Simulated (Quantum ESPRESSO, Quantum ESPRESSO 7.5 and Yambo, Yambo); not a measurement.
**LiBr (honeycomb monolayer): G0W0 with Yambo, start to end**

Aim: the G0W0 gap of LiBr (honeycomb monolayer) on PBE with spin-orbit coupling, step by step.

Calculated with Quantum ESPRESSO 7.5 and Yambo 5.3.0; PBE and many-body steps on it, plane waves.

### 1. Starting point

The cell holds 2 atoms: 1 Li and 1 Br. Its edges and angles: a = 4.238 Å, b = 4.238 Å, c = 14.000 Å, α = 90.0°, β = 90.0°, γ = 120.0°. Vacuum lies along c.

The structure was relaxed with PBE. The runs that relaxed it are not among those shown.

### 2. Ground state

This step: Quantum ESPRESSO 7.5; DFT, PBE with spin-orbit coupling, plane waves, norm-conserving pseudopotentials.

The ground-state density comes first.

pw.in reads:

```
&control
  calculation = 'scf'
  prefix = 'x'
  outdir = 'o'
  pseudo_dir = 'pseudo'
/
&system
  ibrav = 0
  nat = 2
  ntyp = 2
  ecutwfc = 76.0
  nbnd = 30
  force_symmorphic = .true.
  noncolin = .true.
  lspinorb = .true.
/
&electrons
  conv_thr = 1e-10
  electron_maxstep = 80
  mixing_beta = 0.5
/
ATOMIC_SPECIES
  Li 6.94 Li.upf
  Br 79.904 Br.upf
CELL_PARAMETERS angstrom
  4.2378004608 -0.0000000002 0.0000000000
  -2.1189002302 3.6700428553 0.0000000000
  0.0000000000 0.0000000000 14.0000000000
ATOMIC_POSITIONS crystal
  Li 0.3333333333 0.6666666667 0.4998186375
  Br 0.6666666667 0.3333333333 0.5001813625
K_POINTS automatic
  9 9 1 0 0 0
```

Command:

```
OMP_NUM_THREADS=1 mpirun -n 4 pw.x -nk 4 -in pw.in > pw.out
```

The program printed:

```text
Program PWSCF v.7.5 starts

     This program is part of the open-source Quantum ESPRESSO suite
     for quantum simulation of materials; please cite
         "P. Giannozzi et al., J. Phys.:Condens. Matter 21 395502 (2009);
         "P. Giannozzi et al., J. Phys.:Condens. Matter 29 465901 (2017);
         "P. Giannozzi et al., J. Chem. Phys. 152 154105 (2020);
     in publications or presentations arising from this work. More details at
     Message from routine setup:
     using ibrav=0 with symmetry is DISCOURAGED, use correct ibrav instead

     G-vector sticks info

     bravais-lattice index     =            0
     lattice parameter (alat)  =       8.0083  a.u.
     unit-cell volume          =    1469.3873 (a.u.)^3
     number of atoms/cell      =            2
     number of atomic types    =            2
     number of electrons       =        20.00
     number of Kohn-Sham states=           30
     kinetic-energy cutoff     =      76.0000  Ry
     charge density cutoff     =     304.0000  Ry
     scf convergence threshold =      1.0E-10
     mixing beta               =       0.5000
     number of iterations used =            8  plain     mixing
     Exchange-correlation= PBE
                           (   1   4   3   4   0   0   0)
     Non magnetic calculation with spin-orbit

     celldm(1)=   8.008282  celldm(2)=   0.000000  celldm(3)=   0.000000
     celldm(4)=   0.000000  celldm(5)=   0.000000  celldm(6)=   0.000000

     crystal axes: (cart. coord. in units of alat)
               a(1) = (   1.000000  -0.000000   0.000000 )
               a(2) = (  -0.500000   0.866025   0.000000 )
               a(3) = (   0.000000   0.000000   3.303601 )

     reciprocal axes: (cart. coord. in units 2 pi/alat)
               b(1) = (  1.000000  0.577350 -0.000000 )
               b(2) = (  0.000000  1.154701 -0.000000 )
               b(3) = ( -0.000000 -0.000000  0.302700 )
     Pseudo is Norm-conserving, Zval =  3.0
     Generated using ONCVPSP code by D. R. Hamann
     Using radial grid of 1944 points,  6 beta functions with:
     Pseudo is Norm-conserving + core correction, Zval = 17.0
     Generated using ONCVPSP code by D. R. Hamann
     Using radial grid of 1110 points, 10 beta functions with:
     Li                3.00     6.94000     Li( 1.00)
     Br               17.00    79.90400     Br( 1.00)

      6 Sym. Ops. (no inversion) found

   Cartesian axes

     site n.     atom                  positions (alat units)
         1        Li     tau(   1) = (  -0.0000000   0.5773503   1.6512011  )
         2        Br     tau(   2) = (   0.5000000   0.2886751   1.6523994  )

     number of k points=    12
                       cart. coord. in units 2pi/alat
        k(    1) = (   0.0000000   0.0000000   0.0000000), wk =   0.0123457
        k(    2) = (   0.0000000   0.1283001   0.0000000), wk =   0.0740741
        k(    3) = (   0.0000000   0.2566001   0.0000000), wk =   0.0740741
        k(    4) = (   0.0000000   0.3849002   0.0000000), wk =   0.0740741
        k(    5) = (   0.0000000   0.5132002   0.0000000), wk =   0.0740741
        k(    6) = (   0.1111111   0.1924501   0.0000000), wk =   0.0740741
        k(    7) = (   0.1111111   0.3207501   0.0000000), wk =   0.1481481
        k(    8) = (   0.1111111   0.4490502   0.0000000), wk =   0.1481481
        k(    9) = (   0.1111111   0.5773503   0.0000000), wk =   0.0740741
        k(   10) = (   0.2222222   0.3849002   0.0000000), wk =   0.0740741
        k(   11) = (   0.2222222   0.5132002   0.0000000), wk =   0.1481481
        k(   12) = (   0.3333333   0.5773503   0.0000000), wk =   0.0246914

     Dense  grid:   131511 G-vectors     FFT dimensions: (  45,  45, 150)

     Initial potential from superposition of free atoms

     starting charge      19.9954, renormalised to      20.0000
     Starting wfcs are   22 randomized atomic wfcs +    8 random wfcs

     per-process dynamical memory:   185.4 Mb

     Self-consistent Calculation

     iteration #  1     ecut=    76.00 Ry     beta= 0.50

     Threshold (ethr) on eigenvalues was too large:
     Diagonalizing with lowered threshold

     total energy              =    -285.32078527 Ry
     estimated scf accuracy    <       0.05022148 Ry

     iteration #  2     ecut=    76.00 Ry     beta= 0.50

     total energy              =    -285.32800091 Ry
     estimated scf accuracy    <       0.00404778 Ry

     iteration #  3     ecut=    76.00 Ry     beta= 0.50

     total energy              =    -285.32828030 Ry
     estimated scf accuracy    <       0.00071661 Ry

     iteration #  4     ecut=    76.00 Ry     beta= 0.50

     total energy              =    -285.32835074 Ry
     estimated scf accuracy    <       0.00001497 Ry

     iteration #  5     ecut=    76.00 Ry     beta= 0.50

     total energy              =    -285.32835311 Ry
     estimated scf accuracy    <       0.00000467 Ry

     iteration #  6     ecut=    76.00 Ry     beta= 0.50

     total energy              =    -285.32835379 Ry
     estimated scf accuracy    <       0.00000007 Ry

     iteration #  7     ecut=    76.00 Ry     beta= 0.50

     total energy              =    -285.32835383 Ry
     estimated scf accuracy    <       0.00000001 Ry

     iteration #  8     ecut=    76.00 Ry     beta= 0.50

     total energy              =    -285.32835383 Ry
     estimated scf accuracy    <          1.7E-09 Ry

     iteration #  9     ecut=    76.00 Ry     beta= 0.50

     End of self-consistent calculation

          k = 0.0000 0.0000 0.0000 ( 16381 PWs)   bands (ev):

   -63.8546 -63.8546 -63.8026 -63.8026 -62.7810 -62.7810 -62.7350 -62.7350
   -62.7146 -62.7146 -48.7106 -48.7106 -17.3592 -17.3592  -5.6356  -5.6356
    -5.1911  -5.1911  -5.0115  -5.0115   0.2838   0.2838   1.7139   1.7139
     2.0616   2.0616   3.4975   3.4975   3.9012   3.9012

          k = 0.0000 0.1283 0.0000 ( 16399 PWs)   bands (ev):

   -63.8546 -63.8546 -63.8026 -63.8026 -62.7810 -62.7810 -62.7350 -62.7350
   -62.7146 -62.7146 -48.7105 -48.7105 -17.3473 -17.3473  -5.6585  -5.6582
    -5.2512  -5.2509  -5.1139  -5.1139   0.4992   0.4995   1.7831   1.7834
     2.2104   2.2105   3.4737   3.4738   3.9850   3.9858

          k = 0.0000 0.2566 0.0000 ( 16421 PWs)   bands (ev):

   -63.8546 -63.8546 -63.8026 -63.8026 -62.7810 -62.7810 -62.7350 -62.7350
   -62.7146 -62.7146 -48.7104 -48.7104 -17.3169 -17.3169  -5.8657  -5.8654
    -5.3789  -5.3786  -5.1895  -5.1895   1.0348   1.0354   1.9364   1.9369
     2.6001   2.6002   3.5212   3.5213   3.9059   3.9061

          k = 0.0000 0.3849 0.0000 ( 16455 PWs)   bands (ev):

     [... further k-points ...]

     highest occupied, lowest unoccupied level (ev):    -4.9533    0.2838

!    total energy              =    -285.32835383 Ry
     estimated scf accuracy    <          2.7E-11 Ry

     The total energy is the sum of the following terms:
     one-electron contribution =    -502.47254361 Ry
     hartree contribution      =     241.97261678 Ry
     xc contribution           =     -47.92666770 Ry
     ewald contribution        =      23.09824070 Ry

     convergence has been achieved in   9 iterations

     XML data file, charge density, pseudopotentials, collected wavefunctions

=------------------------------------------------------------------------------=
   JOB DONE.
=------------------------------------------------------------------------------=
```

Elapsed: 68 s, on 4 MPI ranks of Arm Neoverse V1, shared host; peak memory 1.3 GiB.

This step gave:

| Property | Result |
| --- | --- |
| total energy | -3882.0900 eV |
| gap | 5.237 eV |
| k of the valence top | 0.3333, 0.3333, 0 |
| k of the conduction bottom | 0, 0, 0 |
| least direct gap | 5.295 eV |

The gap is indirect, with the least direct gap 0.06 eV higher.

### 3. Bands along the symmetry lines

The cheap functional maps the bands first; the places of the edges decide which points the dearer methods must see.

pw.in reads:

```
&control
  calculation = 'bands'
  prefix = 'x'
  outdir = 'o'
  pseudo_dir = 'pseudo'
/
&system
  ibrav = 0
  nat = 2
  ntyp = 2
  ecutwfc = 76.0
  nbnd = 32
  force_symmorphic = .true.
  noncolin = .true.
  lspinorb = .true.
/
&electrons
  conv_thr = 1e-9
  electron_maxstep = 80
  diago_full_acc = .true.
  diago_thr_init = 5e-6
/
ATOMIC_SPECIES
  Li 6.94 Li.upf
  Br 79.904 Br.upf
CELL_PARAMETERS angstrom
  4.2378004608 -0.0000000002 0.0000000000
  -2.1189002302 3.6700428553 0.0000000000
  0.0000000000 0.0000000000 14.0000000000
ATOMIC_POSITIONS crystal
  Li 0.3333333333 0.6666666667 0.4998186375
  Br 0.6666666667 0.3333333333 0.5001813625
K_POINTS crystal
  25
  0.00000000 0.00000000 0.00000000 1
  0.06250000 0.00000000 0.00000000 1
  0.12500000 0.00000000 0.00000000 1
  0.18750000 0.00000000 0.00000000 1
  0.25000000 0.00000000 0.00000000 1
  0.31250000 0.00000000 0.00000000 1
  0.37500000 0.00000000 0.00000000 1
  0.43750000 0.00000000 0.00000000 1
  0.50000000 0.00000000 0.00000000 1
  0.47916667 0.04166667 0.00000000 1
  0.45833333 0.08333333 0.00000000 1
  0.43750000 0.12500000 0.00000000 1
  0.41666666 0.16666666 0.00000000 1
  0.39583333 0.20833333 0.00000000 1
  0.37500000 0.25000000 0.00000000 1
  0.35416666 0.29166666 0.00000000 1
  0.33333333 0.33333333 0.00000000 1
  0.29166666 0.29166666 0.00000000 1
  0.25000000 0.25000000 0.00000000 1
  0.20833333 0.20833333 0.00000000 1
  0.16666666 0.16666666 0.00000000 1
  0.12500000 0.12500000 0.00000000 1
  0.08333333 0.08333333 0.00000000 1
  0.04166667 0.04166667 0.00000000 1
  0.00000000 0.00000000 0.00000000 1
```

The program printed:

```text
[banner, memory and clock lines left out]
Program PWSCF v.7.5 starts

     Atomic positions and unit cell read from directory:
     o/x.save/

     Message from routine setup:
     using ibrav=0 with symmetry is DISCOURAGED, use correct ibrav instead

     G-vector sticks info

     bravais-lattice index     =            0
     lattice parameter (alat)  =       8.0083  a.u.
     unit-cell volume          =    1469.3873 (a.u.)^3
     number of atoms/cell      =            2
     number of atomic types    =            2
     number of electrons       =        20.00
     number of Kohn-Sham states=           32
     kinetic-energy cutoff     =      76.0000  Ry
     charge density cutoff     =     304.0000  Ry
     Exchange-correlation= PBE
                           (   1   4   3   4   0   0   0)
     Non magnetic calculation with spin-orbit

     celldm(1)=   8.008282  celldm(2)=   0.000000  celldm(3)=   0.000000
     celldm(4)=   0.000000  celldm(5)=   0.000000  celldm(6)=   0.000000

     crystal axes: (cart. coord. in units of alat)
               a(1) = (   1.000000  -0.000000   0.000000 )
               a(2) = (  -0.500000   0.866025   0.000000 )
               a(3) = (   0.000000   0.000000   3.303601 )

     reciprocal axes: (cart. coord. in units 2 pi/alat)
               b(1) = (  1.000000  0.577350 -0.000000 )
               b(2) = (  0.000000  1.154701 -0.000000 )
               b(3) = ( -0.000000 -0.000000  0.302700 )
     Pseudo is Norm-conserving, Zval =  3.0
     Generated using ONCVPSP code by D. R. Hamann
     Using radial grid of 1944 points,  6 beta functions with:
     Pseudo is Norm-conserving + core correction, Zval = 17.0
     Generated using ONCVPSP code by D. R. Hamann
     Using radial grid of 1110 points, 10 beta functions with:
     Li                3.00     6.94000     Li( 1.00)
     Br               17.00    79.90400     Br( 1.00)

      6 Sym. Ops. (no inversion) found

   Cartesian axes

     site n.     atom                  positions (alat units)
         1        Li     tau(   1) = (  -0.0000000   0.5773503   1.6512011  )
         2        Br     tau(   2) = (   0.5000000   0.2886751   1.6523994  )

     number of k points=    25
                       cart. coord. in units 2pi/alat
        k(    1) = (   0.0000000   0.0000000   0.0000000), wk =   0.0400000
        k(    2) = (   0.0625000   0.0360844   0.0000000), wk =   0.0400000
        k(    3) = (   0.1250000   0.0721688   0.0000000), wk =   0.0400000
[...]
[... 13 further rows ...]
        k(   24) = (   0.0416667   0.0721688   0.0000000), wk =   0.0400000
        k(   25) = (   0.0000000   0.0000000   0.0000000), wk =   0.0400000

     Dense  grid:   131511 G-vectors     FFT dimensions: (  45,  45, 150)

     The potential is recalculated from file :
     o/x.save/charge-density

     Starting wfcs are   22 randomized atomic wfcs +   10 random wfcs

     Band Structure Calculation

     End of band structure calculation

          k = 0.0000 0.0000 0.0000 ( 16381 PWs)   bands (ev):

   -63.8547 -63.8547 -63.8027 -63.8027 -62.7811 -62.7811 -62.7351 -62.7351
   -62.7147 -62.7147 -48.7106 -48.7106 -17.3592 -17.3592  -5.6357  -5.6357
    -5.1911  -5.1911  -5.0116  -5.0116   0.2838   0.2838   1.7139   1.7139
[...]
k = 0.0625 0.0361 0.0000 ( 16405 PWs)   bands (ev):

[...]
k = 0.1250 0.0722 0.0000 ( 16405 PWs)   bands (ev):

[...]
k = 0.0417 0.0722 0.0000 ( 16411 PWs)   bands (ev):

[...]
k = 0.0000 0.0000 0.0000 ( 16381 PWs)   bands (ev):

[...]
-5.1911  -5.1911  -5.0116  -5.0116   0.2838   0.2838   1.7139   1.7139
     2.0616   2.0616   3.4975   3.4975   3.9012   3.9012   3.9028   3.9028

     XML data file, pseudopotentials, collected wavefunctions
```

It took 71 s on 4 MPI ranks; peak memory 0.82 GiB; 4.7 min of CPU time.

Numbers from this step:

```yaml
gap: 5.237 eV
k_of_the_valence_top: 0.3333, 0.3333, 0
k_of_the_conduction_bottom: 0, 0, 0
least_direct_gap: 5.295 eV
```

The gap is 5.237 eV, as in the run before at this level.

The electronic bands at the labelled points (eV, zero at the top of the highest filled band):

```
  point  band 17  band 18  band 19  band 20  band 21  band 22  band 23  band 24
      Γ    -0.24    -0.24    -0.06    -0.06     5.24     5.24     6.67     6.67
halfway    -0.46    -0.46    -0.22    -0.22     6.15     6.15     6.92     6.92
      M    -0.66    -0.66    -0.05    -0.05     6.90     6.90     7.18     7.18
halfway    -0.88    -0.75    -0.04    -0.03     7.05     7.06     7.79     7.80
      K    -1.18    -0.86    -0.01     0.00     7.27     7.28     8.63     8.63
halfway    -0.60    -0.50    -0.21    -0.20     6.45     6.45     6.98     6.98
      Γ    -0.24    -0.24    -0.06    -0.06     5.24     5.24     6.67     6.67
```

### 4. Empty states on the mesh, 6×6×1 mesh, 364 bands

The sums over transitions need many empty states on a uniform mesh; this step solves for them.

pw.in reads:

```
&control
  calculation = 'nscf'
  prefix = 'x'
  outdir = 'o'
  pseudo_dir = 'pseudo'
/
&system
  ibrav = 0
  nat = 2
  ntyp = 2
  ecutwfc = 76.0
  nbnd = 364
  force_symmorphic = .true.
  noncolin = .true.
  lspinorb = .true.
/
&electrons
  conv_thr = 1e-9
  electron_maxstep = 80
  diago_full_acc = .true.
  diago_thr_init = 5e-6
/
ATOMIC_SPECIES
  Li 6.94 Li.upf
  Br 79.904 Br.upf
CELL_PARAMETERS angstrom
  4.2378004608 -0.0000000002 0.0000000000
  -2.1189002302 3.6700428553 0.0000000000
  0.0000000000 0.0000000000 14.0000000000
ATOMIC_POSITIONS crystal
  Li 0.3333333333 0.6666666667 0.4998186375
  Br 0.6666666667 0.3333333333 0.5001813625
K_POINTS automatic
  6 6 1 0 0 0
```

The program printed:

```text
[banner, memory and clock lines left out]
Program PWSCF v.7.5 starts

     Atomic positions and unit cell read from directory:
     o/x.save/

     Message from routine setup:
     using ibrav=0 with symmetry is DISCOURAGED, use correct ibrav instead

     G-vector sticks info

     bravais-lattice index     =            0
     lattice parameter (alat)  =       8.0083  a.u.
     unit-cell volume          =    1469.3873 (a.u.)^3
     number of atoms/cell      =            2
     number of atomic types    =            2
     number of electrons       =        20.00
     number of Kohn-Sham states=          364
     kinetic-energy cutoff     =      76.0000  Ry
     charge density cutoff     =     304.0000  Ry
     Exchange-correlation= PBE
                           (   1   4   3   4   0   0   0)
     Non magnetic calculation with spin-orbit

     celldm(1)=   8.008282  celldm(2)=   0.000000  celldm(3)=   0.000000
     celldm(4)=   0.000000  celldm(5)=   0.000000  celldm(6)=   0.000000

     crystal axes: (cart. coord. in units of alat)
               a(1) = (   1.000000  -0.000000   0.000000 )
               a(2) = (  -0.500000   0.866025   0.000000 )
               a(3) = (   0.000000   0.000000   3.303601 )

     reciprocal axes: (cart. coord. in units 2 pi/alat)
               b(1) = (  1.000000  0.577350 -0.000000 )
               b(2) = (  0.000000  1.154701 -0.000000 )
               b(3) = ( -0.000000 -0.000000  0.302700 )
     Pseudo is Norm-conserving, Zval =  3.0
     Generated using ONCVPSP code by D. R. Hamann
     Using radial grid of 1944 points,  6 beta functions with:
     Pseudo is Norm-conserving + core correction, Zval = 17.0
     Generated using ONCVPSP code by D. R. Hamann
     Using radial grid of 1110 points, 10 beta functions with:
     Li                3.00     6.94000     Li( 1.00)
     Br               17.00    79.90400     Br( 1.00)

      6 Sym. Ops. (no inversion) found

   Cartesian axes

     site n.     atom                  positions (alat units)
         1        Li     tau(   1) = (  -0.0000000   0.5773503   1.6512011  )
         2        Br     tau(   2) = (   0.5000000   0.2886751   1.6523994  )

     number of k points=     7
                       cart. coord. in units 2pi/alat
        k(    1) = (   0.0000000   0.0000000   0.0000000), wk =   0.0277778
        k(    2) = (   0.0000000   0.1924501   0.0000000), wk =   0.1666667
        k(    3) = (   0.0000000   0.3849002   0.0000000), wk =   0.1666667
        k(    4) = (  -0.0000000  -0.5773503   0.0000000), wk =   0.0833333
        k(    5) = (   0.1666667   0.2886751   0.0000000), wk =   0.1666667
        k(    6) = (   0.1666667   0.4811252   0.0000000), wk =   0.3333333
        k(    7) = (   0.3333333   0.5773503   0.0000000), wk =   0.0555556

     Dense  grid:   131511 G-vectors     FFT dimensions: (  45,  45, 150)

     The potential is recalculated from file :
     o/x.save/charge-density

     Starting wfcs are   22 randomized atomic wfcs +  342 random wfcs

     Band Structure Calculation

     End of band structure calculation

          k = 0.0000 0.0000 0.0000 ( 16381 PWs)   bands (ev):

   -63.8547 -63.8547 -63.8027 -63.8027 -62.7811 -62.7811 -62.7351 -62.7351
   -62.7147 -62.7147 -48.7106 -48.7106 -17.3592 -17.3592  -5.6357  -5.6357
    -5.1911  -5.1911  -5.0116  -5.0116   0.2838   0.2838   1.7139   1.7139
[...]
[... 34 further rows ...]
[...]
47.4230  47.4230  47.4239  47.4239

          k = 0.0000 0.1925 0.0000 ( 16411 PWs)   bands (ev):

[...]
[... 34 further rows ...]
[...]
47.4551  47.4551  47.5260  47.5260

          k = 0.0000 0.3849 0.0000 ( 16455 PWs)   bands (ev):

[...]
13.4977  13.4977  14.1717  14.1717  14.4630  14.4631  14.6792  14.6794
     [... 34 further rows ...]
    48.0920  48.0920  48.3231  48.3239  48.3776  48.3779  48.4166  48.4172
    48.5455  48.5455  48.5665  48.5668

          k =-0.0000-0.5774 0.0000 ( 16436 PWs)   bands (ev):

     [... further k-points ...]

     highest occupied, lowest unoccupied level (ev):    -4.9533    0.2838

     XML data file, pseudopotentials, collected wavefunctions
```

Elapsed: 6.5 min, on 4 MPI ranks; peak memory 4.2 GiB.

This step gave:

```
gap                                                           : 5.237 eV
k of the valence top                                          : 0.3333, 0.3333, 0
k of the conduction bottom                                    : 0, 0, 0
least direct gap                                              : 5.295 eV
k points computed                                             : 7
lowest point of the top converged band, above the valence top : 52.3772 eV
```

On this mesh the gap is 5.237 eV.

[end of part 1 of 2]

[Paths, hosts, dates, memory and timing lines, banners, echoed tables and standing remarks are left out of the program output.]

[Logs are printed without paths, hosts, clocks, repeated set-up lines and the standing remarks that a program may print on its own settings, such as how far it seeks lower states.]

[Runs of the session that timed out or met a known fault of the program may be left out.]

[Hosts, paths, dates, database ids (printed as entryN), source tags and the programs' standing remarks are cut or masked in the printed files.]
